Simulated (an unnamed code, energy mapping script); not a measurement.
# CoO in a distorted rock-salt structure: exchange couplings from total energies

Aim: the exchange couplings of CoO in a distorted rock-salt structure from the energies of a few collinear orders, and the ordering temperature that they give.

Main program and level: unnamed code; PBE with U = 2.8 eV on Co d, ortho-atomic projectors, cutoff 250 eV, broyden mixing with step 0.4; plane waves, U on orthogonalised atomic orbitals unless named otherwise, collinear spin, no spin–orbit coupling.

### Step 1. The structure

Symmetry: R-3m, No. 166, trigonal system. The conventional cell has a = 3.077 Å, b = 3.077 Å, c = 7.428 Å, α = 90.00°, β = 90.00°, γ = 120.00°. Nearest to Co lie 6 O at 2.17 Å. Nearest to O lie 6 Co at 2.17 Å. rocksalt prototype, lattice guessed from radii. Farther neighbours and most contacts between anions are not listed.

This cell was built for the study (rocksalt prototype, lattice guessed from radii), not taken from an experiment; the compound need not form in this structure.

The cell was relaxed beforehand in the unnamed code under PBE with U = 3.5 eV on Co d, ortho-atomic projectors, from parallel moments.

The U corrects the self-interaction that lets semilocal functionals spread d and f electrons too far. Its value here is typed, not computed. Settings are also changed on purpose: cutoff 250 eV, broyden mixing with step 0.4.

### Step 2. One set of occupation matrices for all orders

A corrected shell can settle in several orbital fillings. One parallel run, with an occupation width a fifth wider than the orders use, therefore is to supply the occupation matrices. All orders start from them.

Input file input.yaml:

```yaml
crystal:
  lattice:
    - [-0.021015065, 2.154853013, 2.154853013]
    - [2.154853013, -0.021015065, 2.154853013]
    - [2.154853013, 2.154853013, -0.021015065]
  atoms:
    - { symbol: Co, position: [0.0, 0.0, 0.0], spin: 3.0 }
    - { symbol: O, position: [0.5, 0.5, 0.5] }
magnetization:
  spin_polarized: true
kpoints:
  mp_grid: { grid: [10, 10, 10] }
hamiltonian:
  xc: pbe
  hubbard:
    sites: [{ species: Co, l: d, u_eff: 2.8 }]
    projectors: ortho-atomic
scf:
  occupations: { method: fermi_dirac, width: 0.06 }
  mixing: { algorithm: broyden, beta: 0.4 }
output:
  eigenvalues: true
basis:
  ecutwfc: 250.0
```

Run with:

```sh
$ dft run input.yaml --threads 4 --pin off --max-ram 8192MiB --backend cpu --events-out ev --progress --plain --runs-dir out
```

Numbers of over 12 decimals in the logs are rounded to 6 here.

Output:

```text
Warning: basis.ecutwfc = 250 eV is below the records' recommended 420 eV, and the density's cutoff is lower with it unless basis.ecutrho_ratio is high enough to keep the records' density cutoff: compare with a run at a higher cutoff
Warning: basis.ecutrho_ratio 4 (ecutrho = 1000 eV, dense FFT grid 16×16×16): the grid does not resolve the core-correction charge of O (measure 0.11 e/Å^2.5); warned from 0.08. The energy and each atom's force then go with where the atoms sit on the grid: [figures from the program's tests cut] If this deck is also warned that a cutoff or its ratio is below what is recommended, mend that before anything below. First try basis.xc_grid, which is 1 on this run (the dense grid itself), where it is not refused (2, then 3). Above 1 the core-correction charge is laid on the exchange–correlation grid, and this warning is never given, whether or not the level is enough: [rest of the remark cut]
Engine: dft, aarch64-unknown-linux-gnu
Pseudopotentials: kind: paw
Pseudopotential: Co, paw, valence charge 17, recommended cutoff 420 eV (normal), Co.paw
Pseudopotential: O, paw, valence charge 6, recommended cutoff 420 eV (normal), O.paw
Functional definition: PBE
  parameter kappa = 0.804
  parameter beta = 0.066725
  exchange = pbe_x(kappa = kappa, mu = beta*pi^2/3)
  correlation = pbe_c(beta = beta)
Crystal: 2 atoms, lattice volume = 20.304 Å³
Basis set: ecut = 250 eV, 169 PW (Γ)
Bands: 17, of which v1, the nominal top of the filled ones, is band 12 counted from 1 (11 counted from 0)
Symmetry: 12 space group operations
Space group: R-3m (ITA 166), of the structure as read, at distance tolerance 2.7e-5 Å
Magnetic group: BNS 166.97 (UNI 1327), of the structure as read, at distance tolerance 2.7e-5 Å
k-points: 116 of 1000
Non-local potential: Co, projectors of the file, l = 0: 3, l = 1: 2, l = 2: 3, l = 3: 1
Non-local potential: O, projectors of the file, l = 0: 2, l = 1: 2, l = 2: 1
PAW form: soft (Blöchl's): semilocal exchange-correlation on the pseudo side does not see the compensation charge
PAW one-centre angular grid: Co, 590 points (default); XC on 64 Gauss nodes
PAW one-centre angular grid: O, 110 points (default); XC on 64 Gauss nodes
Initial density: superposition of atomic densities (chi_scale 0.1, normalization cell, long waves kept (reshape's long-wave potential 0.00 eV rms))
Starting moments: Σ|m| = 3 μB on 1 of 2 sites
Initial wavefunctions: pseudopotential atomic-orbital guess
Functional: x = pbe(κ = 0.804, μ = 0.219515), c = pbe(β = 0.066725)
SCF iter   1: F=—  HF=-5686.664186 eV  |F-HF|=—  |Δ(HF+E_count)|=         —  Δρ=3.58e-1 (↑1.19e-1 ↓3.58e-1)  dr2=3.30e1  dr2_m=4.87e0  M=1.373 μB ∫|m|=1.373 μB  β_m=0.40  ethr=3.10e-3  ⟨swp⟩=3.2  Hψ=15819  notcnv=0
[...]
SCF 1 converged in 26 iterations: F = -5685.691325 eV  dr2 = 3.41e-9
[...]
Symmetry: 4 space group operations
k-points: 282 of 1000
[...]
Starting moments: Σ|m| = 3 μB on 1 of 2 sites; this step starts from the density that it was given
[...]
an SCF along what the orbitals of the run's state read of its open shells (or to have them read: on a GPU, or by another smearing), with 8 of the crystal's symmetry operations given up (282 k-points in place of 116), reached no lower state that the run goes on to. This is no proof of a minimum
the search or the solves at the SCF's close seem to have found levels that the self-consistency loop had missed (the run counts 1). By its estimate they hold under 1e-12 electrons; where the run keeps them, the occupations were computed again with them
this state was not tested for a lower state beside it, because the mixer in use, unlike msr1, does not test its closes by its own steps (another_mixer; see scf.mixing.algorithm and scf.lower_state_search)
SCF converged after 26 iterations
an eigenvalue changed by more than its tolerance at an iteration that met the thresholds in force, so the SCF went on 1 time: the last check found none over its tolerance
Magnetization: 3.0000 μB (13.0000 up, 10.0000 down)
Absolute magnetization: 3.0212 μB (∫|ρ↑−ρ↓|, with the PAW one-centre terms)
Spin contamination: 0.0025 ħ² per cell (⟨S²⟩ above its minimum at these occupations)
Per-site moments (μB) at R_I (Å): [(2.600884, 0.893232), (0.260149, 0.893232)]
Free energy (F): -5685.691325 eV
Harris-Foulkes:  -5685.691325 eV  (|F-HF|=1.61e-8)
Internal energy: -5685.691323 eV  (E = F + TS)
E sigma→0 (E₀):  -5685.691324 eV
Entropy (-TS):   -0.000002 eV (-0.001 meV/atom)
Fermi energy:    12.655429 eV
--- Per-component energies (eV) ---
  E_band       = -350.444913
  E_kinetic    = 629.439191
  E_local      = -3520.613703  (includes V_loc(G=0)·N_el)
  E_nonlocal   = 538.579866
  E_hartree    = 1447.654860
  E_xc         = -229.990961
  E_vxc        = -295.435853  (∫ρ·V_xc dr)
  E_hubbard    = 0.482874  (on-site DFT+U / exact-exchange correction)
  E_vhub       = -9.314592  (the Hubbard potential's part of the band-sum identity)
  E_paw        = -1704.330073  (= ΣΔE_a)
  E_vpaw       = -588.407303  (= ΣTr[D̂ρ^β])
  E_aug_tail   = -0.000186  (compensation charges beyond the density's cutoff)
  E_ewald      = -2846.913191
  E_smearing   = -0.000002  (= −TS)
  E_closure    = -0.000000  (closes the sum)
  Σ components = -5685.691325   (vs F -5685.691325, Δ=0.00e0)
--- Band table (eV; the first three rows and the last of 232) ---
  k-point 0 ↑: bands = [... 8 lower, 8.2352, 8.2352, 10.2493, 10.2637, 10.2637, 13.4860, 29.3388, 30.4071, ... 1 higher]
  k-point 1 ↑: bands = [... 8 lower, 8.0451, 8.2047, 9.6883, 10.4753, 10.5148, 14.2295, 27.3978, 30.0468, ... 1 higher]
  k-point 2 ↑: bands = [... 8 lower, 7.5247, 8.3183, 9.3481, 11.0087, 11.0924, 15.6014, 25.1344, 28.8525, ... 1 higher]
  k-point 115 ↓: bands = [... 8 lower, 10.2693, 10.2693, 14.0883, 15.5672, 15.5672, 18.0160, 22.7675, 26.2925, ... 1 higher]
Occupation matrices written to <dir>
```

It took 5.7 s on 4 threads of Arm Neoverse V2, shared host; peak memory 0.58 GiB; 20 s of CPU time.

The run finished with changed settings (ecut = 250 and mix = ["broyden", 0.4]); it serves as a test.

### Step 3. Run 1 (parallel; cell A, 4 atoms)

Each cell gets its own parallel run on the same mesh, so that most of the mesh error cancels in the differences.

Input file input.yaml:

```yaml
crystal:
  lattice:
    - [0.0, 2.175868078, -2.175868078]
    - [-2.175868078, 2.175868078, 0.0]
    - [2.133837948, 4.309706026, 2.133837948]
  atoms:
    - { symbol: Co, position: [0.0, 0.0, 0.0], spin: 3.0 }
    - { symbol: Co, position: [0.5, 0.5, 0.5], spin: 3.0 }
    - { symbol: O, position: [0.75, 0.75, 0.75] }
    - { symbol: O, position: [0.25, 0.25, 0.25] }
magnetization:
  spin_polarized: true
kpoints:
  mp_grid: { grid: [10, 10, 10] }
hamiltonian:
  xc: pbe
  hubbard:
    sites:
      - { species: Co, l: d, u_eff: 2.8 }
      - { site: 0, l: d, u_eff: 2.8, starting_ns: [{ spin: up, occupation_matrix: co1_major }, { spin: down, occupation_matrix: co1_minor }] }
      - { site: 1, l: d, u_eff: 2.8, starting_ns: [{ spin: up, occupation_matrix: co1_major }, { spin: down, occupation_matrix: co1_minor }] }
    projectors: ortho-atomic
    occupation_matrices:
      co1_major:
        matrix:
          - [0.996, 0.0, 0.0, 0.0, 0.0]
          - [0.0, 0.999, 0.0, 0.0, 0.0]
          - [0.0, 0.0, 0.999, 0.0, 0.0]
          - [0.0, 0.0, 0.0, 0.996, 0.0]
          - [0.0, 0.0, 0.0, 0.0, 0.999]
      co1_minor:
        matrix:
          - [0.199, -0.075, -0.075, 0.0, -0.15]
          - [-0.075, 0.652, -0.297, -0.13, 0.297]
          - [-0.075, -0.297, 0.652, 0.13, 0.297]
          - [0.0, -0.13, 0.13, 0.199, 0.0]
          - [-0.15, 0.297, 0.297, 0.0, 0.652]
scf:
  occupations: { method: fermi_dirac, width: 0.05 }
  mixing: { algorithm: broyden, beta: 0.4 }
output:
  eigenvalues: true
basis:
  ecutwfc: 250.0
```

Output:

```text
[...]
Warning: crystal.symmetry: narrowed to the stabiliser of the occupation matrices — unitary ops 24 → 8; lowered by the specified shells (site 0, l: d), (site 1, l: d); largest admitted image defect 1.8e-15, smallest excluded 9.6e-5 — at a rounding scale rather than a splitting's, so precision (not physics) most likely lowered the group: (i) a fixed point transcribed at too few decimals — re-emit the block at full precision (to 7 decimals or more, rounded to nearest) from a symmetrised source (a converged report's `n_mat` / `n_mat_spinor`) (of a frozen-density pass: in the run whose state it reads); [rest of the remark cut]
[...]
Crystal: 4 atoms, lattice volume = 40.609 Å³
Basis set: ecut = 250 eV, 349 PW (Γ)
Bands: 32, of which v1, the nominal top of the filled ones, is band 23 counted from 1 (22 counted from 0)
Symmetry: 8 space group operations
k-points: 282 of 1000
[...]
Starting moments: Σ|m| = 6 μB on 2 of 4 sites
[...]
SCF iter   1: F=—  HF=-11373.373358 eV  |F-HF|=—  |Δ(HF+E_count)|=         —  Δρ=2.77e-1 (↑9.83e-2 ↓2.77e-1)  dr2=4.14e1  dr2_m=5.30e0  M=3.570 μB ∫|m|=3.577 μB  β_m=0.40  ethr=3.10e-3  ⟨swp⟩=4.4  Hψ=59776  notcnv=0  defer=13
[...]
spin=Collinear: Kerker preconditioning applied to the charge; magnetization (m = ρ↑ − ρ↓) channel mixes plain (no charge-response kernel on spin).
SCF iter   2: F=—  HF=-11371.808595 eV  |F-HF|=—  |Δ(HF+E_count)|=    1.56e0  Δρ=1.29e-1 (↑6.01e-2 ↓1.29e-1)  dr2=4.13e0  dr2_m=1.62e0  M=6.000 μB ∫|m|=6.025 μB  β_m=1.00  ethr=3.10e-3  ⟨swp⟩=3.0  Hψ=39142  notcnv=0  defer=1156  κ⁻¹=1.0e0(r=1)
[...]
SCF iter  13: F=-11371.351986 eV  HF=-11371.351986 eV  |F-HF|=3.04e-8  |Δ(HF+E_count)|=   5.87e-7  Δρ=5.07e-6 (↑4.46e-6 ↓5.07e-6)  dr2=3.34e-9  dr2_m=5.64e-9  M=6.000 μB ∫|m|=6.048 μB  ethr=2.17e-10  ⟨swp⟩=6.6  Hψ=53380  notcnv=0
SCF 1 converged in 13 iterations: F = -11371.351986 eV  dr2 = 3.34e-9
[...]
SCF converged after 13 iterations
Magnetization: 6.0000 μB (26.0000 up, 20.0000 down)
Absolute magnetization: 6.0406 μB (∫|ρ↑−ρ↓|, with the PAW one-centre terms)
[...]
Per-site moments (μB) at R_I (Å): [(2.600914, 0.893232), (2.600914, 0.893232), (0.260244, 0.893232), (0.260244, 0.893232)]
Free energy (F): -11371.351986 eV
[...]
Internal energy: -11371.351986 eV  (E = F + TS)
E sigma→0 (E₀):  -11371.351986 eV
Entropy (-TS):   -0.000000 eV (-0.000 meV/atom)
Fermi energy:    12.658053 eV
[...]
--- Specified on-site occupations, and those of the state reported ---
  electrons in the specified blocks: 14.6860 specified, 14.6863 found
  site 0 (l=d) ↓: largest change of an orbital's occupation 0.0009; electrons 2.3540 specified, 2.3552 found; spectral distance 0.0013
[...]
site 1 (l=d) ↑: largest change of an orbital's occupation 0.0005; electrons 4.9890 specified, 4.9880 found; spectral distance 0.0005
[...]
--- Band table (eV; the first three rows and the last of 564) ---
  k-point 0 ↑: bands = [... 19 lower, 8.6353, 8.7710, 10.2475, 10.2621, 10.2622, 12.0651, 12.0652, 13.4860, ... 5 higher]
  k-point 1 ↑: bands = [... 19 lower, 8.6202, 8.7582, 10.0795, 10.3327, 10.3327, 12.0295, 12.0295, 13.6988, ... 5 higher]
  k-point 2 ↑: bands = [... 19 lower, 8.6527, 8.7344, 9.5903, 10.5063, 10.5063, 11.9669, 11.9670, 14.2214, ... 5 higher]
  k-point 281 ↓: bands = [... 19 lower, 11.1627, 13.4168, 13.6056, 13.8874, 14.0181, 15.3345, 15.5120, 18.1277, ... 5 higher]
Occupation matrices written to <dir>
```

It took 6.1 s on 4 threads; peak memory 0.55 GiB.

The run ends ferromagnetic.

### Step 4. Compensated +− start in cell A (4 atoms)

This order reverses 6 of the 12 neighbours at 3.06 Å, 6 of the 6 neighbours at 4.33 Å and 0 of the 6 neighbours at 5.26 Å, counted for an average magnetic atom.

Changes to input.yaml since step 3:

```diff
@@ -7,3 +7,3 @@
     - { symbol: Co, position: [0.0, 0.0, 0.0], spin: 3.0 }
-    - { symbol: Co, position: [0.5, 0.5, 0.5], spin: 3.0 }
+    - { symbol: Co, position: [0.5, 0.5, 0.5], spin: -3.0 }
     - { symbol: O, position: [0.75, 0.75, 0.75] }
@@ -20,3 +20,3 @@
       - { site: 0, l: d, u_eff: 2.8, starting_ns: [{ spin: up, occupation_matrix: co1_major }, { spin: down, occupation_matrix: co1_minor }] }
-      - { site: 1, l: d, u_eff: 2.8, starting_ns: [{ spin: up, occupation_matrix: co1_major }, { spin: down, occupation_matrix: co1_minor }] }
+      - { site: 1, l: d, u_eff: 2.8, starting_ns: [{ spin: up, occupation_matrix: co1_minor }, { spin: down, occupation_matrix: co1_major }] }
     projectors: ortho-atomic
```

Output:

```text
[...]
Crystal: 4 atoms, lattice volume = 40.609 Å³
Basis set: ecut = 250 eV, 349 PW (Γ)
Bands: 32, of which v1, the nominal top of the filled ones, is band 23 counted from 1 (22 counted from 0)
Symmetry: 4 space group operations
k-points: 282 of 1000
[...]
Starting moments: Σ|m| = 6 μB on 2 of 4 sites
[...]
SCF iter   1: F=—  HF=-11373.790866 eV  |F-HF|=—  |Δ(HF+E_count)|=         —  Δρ=1.86e-1 (↑1.86e-1 ↓1.86e-1)  dr2=3.40e1  dr2_m=3.71e0  M=0.000 μB ∫|m|=3.732 μB  β_m=0.40  ethr=3.10e-3  ⟨swp⟩=4.4  Hψ=30117  notcnv=0  defer=21
[...]
SCF iter  14: F=-11371.567298 eV  HF=-11371.567298 eV  |F-HF|=5.49e-8  |Δ(HF+E_count)|=   1.18e-8  Δρ=7.10e-6 (↑7.10e-6 ↓7.10e-6)  dr2=6.15e-8  dr2_m=1.30e-9  M=0.000 μB ∫|m|=5.455 μB  ethr=1.28e-11  ⟨swp⟩=1.0  Hψ=24433  notcnv=0
SCF 1 converged in 14 iterations: F = -11371.567298 eV  dr2 = 6.15e-8
[...]
SCF converged after 14 iterations
[...]
Magnetization: 0.0000 μB (23.0000 up, 23.0000 down)
Absolute magnetization: 5.4469 μB (∫|ρ↑−ρ↓|, with the PAW one-centre terms)
[...]
Per-site moments (μB) at R_I (Å): [(2.525819, 0.893232), (-2.525819, 0.893232), (1.275344917427021e-16, 0.893232), (-1.0147623240946936e-16, 0.893232)]
Free energy (F): -11371.567298 eV
[...]
Internal energy: -11371.567298 eV  (E = F + TS)
E sigma→0 (E₀):  -11371.567298 eV
Fermi energy:    12.526562 eV
[...]
--- Specified on-site occupations, and those of the state reported ---
  electrons in the specified blocks: 14.6860 specified, 14.7605 found
[...]
--- Band table (eV; the first three rows and the last of 564) ---
  k-point 0 ↑: bands = [... 19 lower, 10.3642, 10.3961, 10.4590, 10.4591, 13.7202, 13.7763, 14.7541, 14.7542, ... 5 higher]
  k-point 1 ↑: bands = [... 19 lower, 10.1886, 10.2165, 10.7103, 10.7103, 13.7069, 13.9882, 14.7379, 14.7380, ... 5 higher]
  k-point 2 ↑: bands = [... 19 lower, 10.1487, 10.1489, 11.0187, 11.0187, 13.6480, 14.5087, 14.7165, 14.7167, ... 5 higher]
  k-point 281 ↓: bands = [... 19 lower, 9.7613, 10.5737, 10.6922, 11.3962, 13.7804, 14.6431, 14.8368, 17.9285, ... 5 higher]
Occupation matrices written to <dir>
```

The job ended after 4.3 s (4 threads; peak memory 0.52 GiB; 16 s of CPU time).

The run ends antiferromagnetic, 107.66 meV a magnetic atom below the parallel order of its cell.

### Step 5. Order 3: parallel, cell B of 4 atoms

The parallel order again, as the reference for this cell.

This run holds the same structure in another cell (a 3.077 → 3.047 Å, c 5.261 → 4.331 Å, α 73.0 → 90.0°, β 73.0 → 90.8°, γ 60.0 → 90.0°).

Input file input.yaml:

```yaml
crystal:
  lattice:
    - [0.021015065, -2.154853013, -2.154853013]
    - [0.0, -2.175868078, 2.175868078]
    - [-4.330721091, 0.021015065, 0.021015065]
  atoms:
    - { symbol: Co, position: [0.5, 0.5, 0.5], spin: 3.0 }
    - { symbol: Co, position: [0.0, 0.0, 0.0], spin: 3.0 }
    - { symbol: O, position: [0.5, 0.5, 0.0] }
    - { symbol: O, position: [0.0, 0.0, 0.5] }
magnetization:
  spin_polarized: true
kpoints:
  mp_grid: { grid: [8, 8, 6] }
hamiltonian:
  xc: pbe
  hubbard:
    sites:
      - { species: Co, l: d, u_eff: 2.8 }
      - { site: 0, l: d, u_eff: 2.8, starting_ns: [{ spin: up, occupation_matrix: co1_major }, { spin: down, occupation_matrix: co1_minor }] }
      - { site: 1, l: d, u_eff: 2.8, starting_ns: [{ spin: up, occupation_matrix: co1_major }, { spin: down, occupation_matrix: co1_minor }] }
    projectors: ortho-atomic
    occupation_matrices:
      co1_major:
        matrix:
          - [0.996, 0.0, 0.0, 0.0, 0.0]
          - [0.0, 0.999, 0.0, 0.0, 0.0]
          - [0.0, 0.0, 0.999, 0.0, 0.0]
          - [0.0, 0.0, 0.0, 0.996, 0.0]
          - [0.0, 0.0, 0.0, 0.0, 0.999]
      co1_minor:
        matrix:
          - [0.199, -0.075, -0.075, 0.0, -0.15]
          - [-0.075, 0.652, -0.297, -0.13, 0.297]
          - [-0.075, -0.297, 0.652, 0.13, 0.297]
          - [0.0, -0.13, 0.13, 0.199, 0.0]
          - [-0.15, 0.297, 0.297, 0.0, 0.652]
scf:
  occupations: { method: fermi_dirac, width: 0.05 }
  mixing: { algorithm: broyden, beta: 0.4 }
output:
  eigenvalues: true
basis:
  ecutwfc: 250.0
```

Output:

```text
[...]
Crystal: 4 atoms, lattice volume = 40.609 Å³
Basis set: ecut = 250 eV, 359 PW (Γ)
Bands: 32, of which v1, the nominal top of the filled ones, is band 23 counted from 1 (22 counted from 0)
Symmetry: 4 space group operations
k-points: 196 of 384
[...]
Starting moments: Σ|m| = 6 μB on 2 of 4 sites
[...]
k-point 1 ↑: bands = [... 19 lower, 8.4253, 8.6518, 9.2014, 9.3601, 10.0692, 10.2154, 10.2501, 14.2248, ... 5 higher]
  k-point 2 ↑: bands = [... 19 lower, 8.1375, 9.2294, 9.7300, 9.8538, 9.9436, 10.1985, 10.2964, 15.7821, ... 5 higher]
  k-point 195 ↓: bands = [... 19 lower, 10.5399, 13.6779, 13.6779, 13.8667, 13.8667, 14.4832, 14.4832, 21.5749, ... 5 higher]
Occupation matrices written to <dir>
[key lines of the parts left out:]
SCF converged after 17 iterations
Magnetization: 6.0000 μB (26.0000 up, 20.0000 down)
Free energy (F): -11371.402445 eV
Fermi energy:    12.666548 eV
```

Run time: 5.1 s. Hardware: 4 threads; peak memory 0.46 GiB; 19 s of CPU time.

The run ends ferromagnetic. For each magnetic atom its energy differs from the parallel run of the first cell by -25.23 meV, too much for an error of the mesh: it ended in another state.

[end of part 1 of 2]

[Logs and program files are shortened in this print: banners, set-up blocks, solver, clock and traceback lines can be left out without a mark of their own.]

[Logs are printed without paths, hosts, clocks, repeated set-up lines and the standing remarks that a program may print on its own settings, such as how far it seeks lower states.]

[Hosts, paths, dates, database ids (printed as entryN), source tags and the programs' standing remarks are cut or masked in the printed files.]

[Where a cell is said to come from a database of computed structures, the database is the Materials Project.]
